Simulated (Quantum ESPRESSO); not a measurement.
# CdTe: band edges, effective masses and transport, part 4 of 6

How do electrons and holes move in CdTe? Find the band edges, their curvature and the transport coefficients against doping.

Quantum ESPRESSO 7.5; DFT PBEsol, scalar-relativistic, plane waves, GBRV ultrasoft pseudopotentials.

So far, gap on the ground-state mesh (eV): step 2 (a first look on a coarse mesh) 0.648; step 3 (relaxing cell and atoms, occupations fixed, SCF threshold …) 0.630. The relaxed cell has a = 6.495 Å (conventional setting).

### 5. Bands over the whole zone

A mesh of 18×18×18 points at fixed density shows where the extrema lie and feeds the interpolation.

The input, nscf.in:

```
&control
  verbosity = 'high'
   calculation = 'nscf'
   prefix = 'x'
   outdir = './tmp'
   pseudo_dir = './pseudo'
/
&system
  nbnd = 17
   ibrav = 0
   nat = 2
   ntyp = 2
   ecutwfc = 40.0
   ecutrho = 240.0
   occupations = 'fixed'
/
&electrons
  diago_full_acc = .true.
  diago_thr_init = 1.0d-9
   conv_thr = 1.0d-12
   mixing_beta = 0.7
   electron_maxstep = 100
/
ATOMIC_SPECIES
 Cd    112.4140  Cd.upf
 Te    127.6000  Te.upf
CELL_PARAMETERS angstrom
     0.000000000    3.247700424    3.247700424
     3.247700424    0.000000000    3.247700424
     3.247700424    3.247700424    0.000000000
ATOMIC_POSITIONS crystal
 Cd     0.000000000   0.000000000   0.000000000
 Te     0.250000000   0.250000000   0.250000000
K_POINTS automatic
 18 18 18 0 0 0
```

On the command line:

```console
$ OMP_NUM_THREADS=1 mpirun -n 4 pw.x -nk 4 -in nscf.in > nscf.out
```

The program printed:

```text
[banner, memory and clock lines left out]
Program PWSCF v.7.5

     Atomic positions and unit cell read from directory:
     ./tmp/x.save/

     Message from routine setup:
     using ibrav=0 with symmetry is DISCOURAGED, use correct ibrav instead

     G-vector sticks info

     bravais-lattice index     =            0
     lattice parameter (alat)  =       8.6794  a.u.
     unit-cell volume          =     462.3326 (a.u.)^3
     number of atoms/cell      =            2
     number of atomic types    =            2
     number of electrons       =        18.00
     number of Kohn-Sham states=           17
     kinetic-energy cutoff     =      40.0000  Ry
     charge density cutoff     =     240.0000  Ry
     Exchange-correlation= SLA  PW   PSX  PSC
                           (   1   4  10   8   0   0   0)

     celldm(1)=   8.679402  celldm(2)=   0.000000  celldm(3)=   0.000000
     celldm(4)=   0.000000  celldm(5)=   0.000000  celldm(6)=   0.000000

     crystal axes: (cart. coord. in units of alat)
               a(1) = (   0.000000   0.707107   0.707107 )
               a(2) = (   0.707107   0.000000   0.707107 )
               a(3) = (   0.707107   0.707107   0.000000 )

     reciprocal axes: (cart. coord. in units 2 pi/alat)
               b(1) = ( -0.707107  0.707107  0.707107 )
               b(2) = (  0.707107 -0.707107  0.707107 )
               b(3) = (  0.707107  0.707107 -0.707107 )

     PseudoPot. # 1 for Cd read from file:
     ./pseudo/Cd.upf
     Pseudo is Ultrasoft + core correction, Zval = 12.0
     Using radial grid of  889 points,  6 beta functions with:
                l(1) =   0
                l(2) =   0
                l(3) =   1
                l(4) =   1
                l(5) =   2
                l(6) =   2
     Q(r) pseudized with  6 coefficients,  rinner =    1.000   1.000   1.000
                                                       1.000   1.000

     PseudoPot. # 2 for Te read from file:
     ./pseudo/Te.upf
     Pseudo is Ultrasoft + core correction, Zval =  6.0
     Using radial grid of  891 points,  5 beta functions with:
                l(1) =   0
                l(2) =   0
                l(3) =   1
                l(4) =   1
                l(5) =   2
     Q(r) pseudized with  6 coefficients,  rinner =    1.800   1.800   1.800
                                                       1.800   1.800

     atomic species   valence    mass     pseudopotential
     Cd               12.00   112.41400     Cd( 1.00)
     Te                6.00   127.60000     Te( 1.00)

     24 Sym. Ops. (no inversion) found

   Cartesian axes

     site n.     atom                  positions (alat units)
         1        Cd     tau(   1) = (   0.0000000   0.0000000   0.0000000  )
         2        Te     tau(   2) = (   0.3535534   0.3535534   0.3535534  )

   Crystallographic axes

     site n.     atom                  positions (cryst. coord.)
         1        Cd     tau(   1) = (  0.0000000  0.0000000  0.0000000  )
         2        Te     tau(   2) = (  0.2500000  0.2500000  0.2500000  )

     number of k points=   195
                       cart. coord. in units 2pi/alat
        k(    1) = (   0.0000000   0.0000000   0.0000000), wk =   0.0003429
        k(    2) = (   0.0392837   0.0392837  -0.0392837), wk =   0.0027435
        k(    3) = (   0.0785674   0.0785674  -0.0785674), wk =   0.0027435
        k(    4) = (   0.1178511   0.1178511  -0.1178511), wk =   0.0027435
        k(    5) = (   0.1571348   0.1571348  -0.1571348), wk =   0.0027435
        k(    6) = (   0.1964186   0.1964186  -0.1964186), wk =   0.0027435
        [...]

                       cryst. coord.
        k(    1) = (   0.0000000   0.0000000   0.0000000), wk =   0.0003429
        k(    2) = (  -0.0000000  -0.0000000   0.0555556), wk =   0.0027435
        k(    3) = (  -0.0000000  -0.0000000   0.1111111), wk =   0.0027435
        k(    4) = (   0.0000000   0.0000000   0.1666667), wk =   0.0027435
        k(    5) = (  -0.0000000  -0.0000000   0.2222222), wk =   0.0027435
        k(    6) = (  -0.0000000  -0.0000000   0.2777778), wk =   0.0027435
        [...]

     Dense  grid:    29003 G-vectors     FFT dimensions: (  45,  45,  45)

     Smooth grid:    15665 G-vectors     FFT dimensions: (  36,  36,  36)

     Dynamical RAM for                 wfc:       0.51 MB

     Dynamical RAM for     wfc (w. buffer):       0.51 MB

     Dynamical RAM for           str. fact:       0.89 MB

     Dynamical RAM for           local pot:       0.00 MB

     Dynamical RAM for          nlocal pot:       0.93 MB

     Dynamical RAM for                qrad:       2.49 MB

     Dynamical RAM for          rho,v,vnew:       3.41 MB

     Dynamical RAM for           G-vectors:       1.78 MB

     Dynamical RAM for          h,s,v(r/c):       0.05 MB

     Dynamical RAM for          <psi|beta>:       0.01 MB

     Dynamical RAM for                 psi:       1.02 MB

     Dynamical RAM for                hpsi:       1.02 MB

     Dynamical RAM for                spsi:       1.02 MB

     Dynamical RAM for      wfcinit/wfcrot:       1.03 MB

     Dynamical RAM for           addusdens:      21.02 MB

     The potential is recalculated from file :
     ./tmp/x.save/charge-density

     negative rho (up, down):  2.240E-02 0.000E+00
     Starting wfcs are   13 randomized atomic wfcs +    4 random wfcs

     Band Structure Calculation
     Davidson diagonalization with overlap

     Computing kpt #:     1  of    49 on this pool

     Computing kpt #:     2  of    49 on this pool

     Computing kpt #:     3  of    49 on this pool

     Computing kpt #:     4  of    49 on this pool

     Computing kpt #:     5  of    49 on this pool

     Computing kpt #:     6  of    49 on this pool

     Computing kpt #:     7  of    49 on this pool

     Computing kpt #:     8  of    49 on this pool

     Computing kpt #:     9  of    49 on this pool

     Computing kpt #:    10  of    49 on this pool

     Computing kpt #:    11  of    49 on this pool

     Computing kpt #:    12  of    49 on this pool

     Computing kpt #:    13  of    49 on this pool

     Computing kpt #:    14  of    49 on this pool

     Computing kpt #:    15  of    49 on this pool

     Computing kpt #:    16  of    49 on this pool

[...]
Computing kpt #:    42  of    49 on this pool

     Computing kpt #:    43  of    49 on this pool

     Computing kpt #:    44  of    49 on this pool

     Computing kpt #:    45  of    49 on this pool

     Computing kpt #:    46  of    49 on this pool

     Computing kpt #:    47  of    49 on this pool

     Computing kpt #:    48  of    49 on this pool

     Computing kpt #:    49  of    49 on this pool

     ethr =  1.00E-09,  avg # of iterations = 48.3

     End of band structure calculation

          k = 0.0000 0.0000 0.0000 (  1989 PWs)   bands (ev):

    -6.2496  -3.2606  -3.2606  -3.2606  -3.0005  -3.0005   4.9479   4.9479
     4.9479   5.5777   9.4500   9.4500   9.4500  12.4325  14.3387  14.3387
    15.1686

          k = 0.0393 0.0393-0.0393 (  1959 PWs)   bands (ev):

    -6.2375  -3.2581  -3.2581  -3.2520  -3.0006  -3.0006   4.5216   4.9182
     4.9182   5.9411   9.4200   9.4980   9.4980  12.6194  14.0665  14.0665
    15.0059

          k = 0.0786 0.0786-0.0786 (  1983 PWs)   bands (ev):

    -6.2024  -3.2516  -3.2516  -3.2259  -3.0010  -3.0010   3.8607   4.8356
     4.8356   6.3958   9.4095   9.6278   9.6278  13.0725  13.6876  13.6876
    14.7310

          k = 0.1179 0.1179-0.1179 (  1976 PWs)   bands (ev):

    -6.1484  -3.2418  -3.2418  -3.1795  -3.0010  -3.0010   3.1767   4.7170
     4.7170   6.6962   9.5595   9.7993   9.7993  13.4259  13.4259  13.4297
    14.7759

     [... levels at further points cut ...]
          k =-0.7071 0.3143-0.0000 (  1970 PWs)   bands (ev):

    -5.7195  -3.1361  -3.1292  -3.0321  -2.9927  -2.4459   0.7294   2.6277
     2.7343   9.0312   9.3330  10.6550  11.2308  14.5725  16.1107  16.2873
    16.4655

     highest occupied, lowest unoccupied level (ev):     4.9479    5.5777

     XML data file, pseudopotentials, collected wavefunctions
```

Elapsed: 36 s, on 4 MPI ranks of Arm Neoverse V1, shared host; peak memory 0.08 GiB.

Numbers from this step:

```
gap on the band mesh : 0.6297 eV
```

### 6. Bands along a path

The levels are followed along a path through the zone.

A path through the symmetry points, for the eye.

bands.in, as its differences from nscf.in of step 5:

```diff
@@ -2,3 +2,3 @@
   verbosity = 'high'
-   calculation = 'nscf'
+   calculation = 'bands'
    prefix = 'x'
@@ -33,3 +33,12 @@
  Te     0.250000000   0.250000000   0.250000000
-K_POINTS automatic
- 18 18 18 0 0 0
+K_POINTS crystal
+ 50
+   0.000000000  0.000000000  0.000000000 1
+  -0.062500000 -0.062500000  0.000000000 1
+  -0.125000000 -0.125000000  0.000000000 1
+  -0.187500000 -0.187500000  0.000000000 1
+  -0.250000000 -0.250000000  0.000000000 1
+  -0.312500000 -0.312500000  0.000000000 1
+  -0.375000000 -0.375000000  0.000000000 1
+  -0.437500000 -0.437500000  0.000000000 1
+      [... 42 more points cut here ...]
```

On the command line:

```console
$ OMP_NUM_THREADS=1 mpirun -n 4 pw.x -nk 4 -in bands.in > bands.out
```

The program printed:

```text
[banner, memory and clock lines left out]
Program PWSCF v.7.5

     Atomic positions and unit cell read from directory:
     ./tmp/x.save/

     Message from routine setup:
     using ibrav=0 with symmetry is DISCOURAGED, use correct ibrav instead

     G-vector sticks info

     bravais-lattice index     =            0
     lattice parameter (alat)  =       8.6794  a.u.
     unit-cell volume          =     462.3326 (a.u.)^3
     number of atoms/cell      =            2
     number of atomic types    =            2
     number of electrons       =        18.00
     number of Kohn-Sham states=           17
     kinetic-energy cutoff     =      40.0000  Ry
     charge density cutoff     =     240.0000  Ry
     Exchange-correlation= SLA  PW   PSX  PSC
                           (   1   4  10   8   0   0   0)

     celldm(1)=   8.679402  celldm(2)=   0.000000  celldm(3)=   0.000000
     celldm(4)=   0.000000  celldm(5)=   0.000000  celldm(6)=   0.000000

     crystal axes: (cart. coord. in units of alat)
               a(1) = (   0.000000   0.707107   0.707107 )
               a(2) = (   0.707107   0.000000   0.707107 )
               a(3) = (   0.707107   0.707107   0.000000 )

     reciprocal axes: (cart. coord. in units 2 pi/alat)
               b(1) = ( -0.707107  0.707107  0.707107 )
               b(2) = (  0.707107 -0.707107  0.707107 )
               b(3) = (  0.707107  0.707107 -0.707107 )

     PseudoPot. # 1 for Cd read from file:
     ./pseudo/Cd.upf
     Pseudo is Ultrasoft + core correction, Zval = 12.0
     Using radial grid of  889 points,  6 beta functions with:
                l(1) =   0
                l(2) =   0
                l(3) =   1
                l(4) =   1
                l(5) =   2
                l(6) =   2
     Q(r) pseudized with  6 coefficients,  rinner =    1.000   1.000   1.000
                                                       1.000   1.000

     PseudoPot. # 2 for Te read from file:
     ./pseudo/Te.upf
     Pseudo is Ultrasoft + core correction, Zval =  6.0
     Using radial grid of  891 points,  5 beta functions with:
                l(1) =   0
                l(2) =   0
                l(3) =   1
                l(4) =   1
                l(5) =   2
     Q(r) pseudized with  6 coefficients,  rinner =    1.800   1.800   1.800
                                                       1.800   1.800

     atomic species   valence    mass     pseudopotential
     Cd               12.00   112.41400     Cd( 1.00)
     Te                6.00   127.60000     Te( 1.00)

     24 Sym. Ops. (no inversion) found

   Cartesian axes

     site n.     atom                  positions (alat units)
         1        Cd     tau(   1) = (   0.0000000   0.0000000   0.0000000  )
         2        Te     tau(   2) = (   0.3535534   0.3535534   0.3535534  )

   Crystallographic axes

     site n.     atom                  positions (cryst. coord.)
         1        Cd     tau(   1) = (  0.0000000  0.0000000  0.0000000  )
         2        Te     tau(   2) = (  0.2500000  0.2500000  0.2500000  )

     number of k points=    50
                       cart. coord. in units 2pi/alat
        k(    1) = (   0.0000000   0.0000000   0.0000000), wk =   0.0400000
        k(    2) = (   0.0000000   0.0000000  -0.0883883), wk =   0.0400000
        k(    3) = (   0.0000000   0.0000000  -0.1767767), wk =   0.0400000
        k(    4) = (  -0.0000000   0.0000000  -0.2651650), wk =   0.0400000
        k(    5) = (   0.0000000   0.0000000  -0.3535534), wk =   0.0400000
        k(    6) = (   0.0000000  -0.0000000  -0.4419417), wk =   0.0400000
        [...]

                       cryst. coord.
        k(    1) = (   0.0000000   0.0000000   0.0000000), wk =   0.0400000
        k(    2) = (  -0.0625000  -0.0625000   0.0000000), wk =   0.0400000
        k(    3) = (  -0.1250000  -0.1250000   0.0000000), wk =   0.0400000
        k(    4) = (  -0.1875000  -0.1875000   0.0000000), wk =   0.0400000
        k(    5) = (  -0.2500000  -0.2500000   0.0000000), wk =   0.0400000
        k(    6) = (  -0.3125000  -0.3125000   0.0000000), wk =   0.0400000
        [...]

     Dense  grid:    29003 G-vectors     FFT dimensions: (  45,  45,  45)

     Smooth grid:    15665 G-vectors     FFT dimensions: (  36,  36,  36)

     Dynamical RAM for                 wfc:       0.51 MB

     Dynamical RAM for     wfc (w. buffer):       0.51 MB

     Dynamical RAM for           str. fact:       0.89 MB

     Dynamical RAM for           local pot:       0.00 MB

     Dynamical RAM for          nlocal pot:       0.93 MB

     Dynamical RAM for                qrad:       2.49 MB

     Dynamical RAM for          rho,v,vnew:       3.41 MB

     Dynamical RAM for           G-vectors:       1.78 MB

     Dynamical RAM for          h,s,v(r/c):       0.05 MB

     Dynamical RAM for          <psi|beta>:       0.01 MB

     Dynamical RAM for                 psi:       1.02 MB

     Dynamical RAM for                hpsi:       1.02 MB

     Dynamical RAM for                spsi:       1.02 MB

     Dynamical RAM for      wfcinit/wfcrot:       1.03 MB

     Dynamical RAM for           addusdens:      21.02 MB

     The potential is recalculated from file :
     ./tmp/x.save/charge-density

     negative rho (up, down):  2.240E-02 0.000E+00
     Starting wfcs are   13 randomized atomic wfcs +    4 random wfcs

     Band Structure Calculation
     Davidson diagonalization with overlap

     Computing kpt #:     1  of    13 on this pool

     Computing kpt #:     2  of    13 on this pool

     Computing kpt #:     3  of    13 on this pool

     Computing kpt #:     4  of    13 on this pool

     Computing kpt #:     5  of    13 on this pool

     Computing kpt #:     6  of    13 on this pool

     Computing kpt #:     7  of    13 on this pool

     Computing kpt #:     8  of    13 on this pool

     Computing kpt #:     9  of    13 on this pool

     Computing kpt #:    10  of    13 on this pool

     Computing kpt #:    11  of    13 on this pool

     Computing kpt #:    12  of    13 on this pool

     Computing kpt #:    13  of    13 on this pool

     ethr =  1.00E-09,  avg # of iterations = 51.3

     End of band structure calculation

          k = 0.0000 0.0000 0.0000 (  1989 PWs)   bands (ev):

    -6.2496  -3.2606  -3.2606  -3.2606  -3.0005  -3.0005   4.9479   4.9479
     4.9479   5.5777   9.4500   9.4500   9.4500  12.4325  14.3387  14.3387
    15.1686

          k = 0.0000 0.0000-0.0884 (  1969 PWs)   bands (ev):

    -6.2292  -3.2548  -3.2548  -3.2496  -3.0025  -2.9991   4.4014   4.8419
     4.8419   6.1372   9.2545   9.6053   9.6053  12.7358  13.5969  14.3732
    15.2787

          k = 0.0000 0.0000-0.1768 (  1989 PWs)   bands (ev):

    -6.1708  -3.2386  -3.2386  -3.2161  -3.0071  -2.9950   3.6571   4.5682
     4.5682   6.8958   8.8351  10.0273  10.0273  12.5888  13.5580  14.4760
    15.6080

          k =-0.0000 0.0000-0.2652 (  1984 PWs)   bands (ev):

    -6.0833  -3.2134  -3.2134  -3.1601  -3.0084  -2.9889   2.9322   4.2141
     4.2141   7.5412   8.4069  10.6309  10.6309  11.9002  14.5602  14.6442
    16.1529

     [... levels at further points cut ...]
          k = 0.0000 0.0000-0.7071 (  1964 PWs)   bands (ev):

    -5.7180  -3.1056  -3.0948  -3.0948  -2.9627  -2.5290   0.6169   3.0740
     3.0740   7.4280   7.5108  13.6194  14.0668  14.0668  15.7566  16.5762
    16.5762

     XML data file, pseudopotentials, collected wavefunctions
```

Wall time 10 s (4 MPI ranks); peak memory 0.08 GiB; 41 s of CPU time.

The electronic bands at the labelled points (eV, zero at the Fermi or highest occupied level of the dense run; v1 is the highest filled band, c1 the lowest empty one):

```
    point     v3     v2     v1    c1    c2    c3    c4
        Γ   0.00   0.00   0.00  0.63  4.50  4.50  4.50
  halfway  -2.70  -1.09  -1.09  2.86  3.20  6.40  6.40
        X  -4.33  -1.87  -1.87  2.48  2.56  8.67  9.12
  halfway  -4.30  -2.17  -1.79  2.59  3.14  7.97  8.44
        U  -4.24  -2.57  -1.55  2.79  4.41  7.24  7.41
jump to K  -4.24  -2.57  -1.55  2.79  4.41  7.24  7.41
  halfway  -3.04  -1.51  -0.45  2.73  4.76  5.24  5.34
        Γ   0.00   0.00   0.00  0.63  4.50  4.50  4.50
  halfway  -2.76  -0.43  -0.43  1.87  5.07  5.07  5.24
        L  -4.45  -0.78  -0.78  1.70  5.10  5.10  6.98
  halfway  -4.26  -2.09  -1.28  3.14  4.49  5.88  7.09
        W  -4.21  -2.33  -2.22  4.17  4.57  5.50  6.19
  halfway  -4.28  -2.11  -2.06  3.19  3.21  7.40  7.43
        X  -4.33  -1.87  -1.87  2.48  2.56  8.67  9.12
```

The electronic bands as a text plot (rows in eV, shown from -4.5 to 4.5 only):

```
    4.3 |++               +      ++++++++++           ++  ++
    3.9 |  ++            +                              ++ ++
    3.6 |    +          +                              +
    3.2 |     ++++     +    ++                        +      +
    2.8 |     +++++++ +  +++  +++                    +        ++
    2.5 |    +    +++++++        ++                             +
    2.1 |  ++                                       +
    1.7 |                          ++    +++++++++++
    1.3 | +                          +
    1.0 |                               +
    0.6 |+                            ++
    0.2 |
   -0.2 |**                      ***********
   -0.5 | ***                 ***  ***  *   ****
   -0.9 |    *              **   **             ******
   -1.3 |  ** ****         *             **         * *
   -1.7 |         ***  ****     *  **                * **
   -2.0 |    *       ***      **           *          *  * ******
   -2.4 |               *** **   **                    ******
   -2.8 |     **           *                *
   -3.1 |       **              *
   -3.5 |                     **             **
   -3.9 |         *         **                 *
   -4.3 |          *********                    *****************
         Γ           X  U|K            Γ         L        W     X
```

The path shows a direct gap of 0.63 eV (valence top at Γ, conduction bottom at Γ).

[end of part 4 of 6]

[Launcher and loader lines and one remark on files are left out of these logs.]

[Logs are printed without paths, hosts, clocks, repeated set-up lines and the standing remarks that a program may print on its own settings, such as how far it seeks lower states.]

[Hosts, paths, dates, database ids (printed as entryN), source tags and the programs' standing remarks are cut or masked in the printed files.]
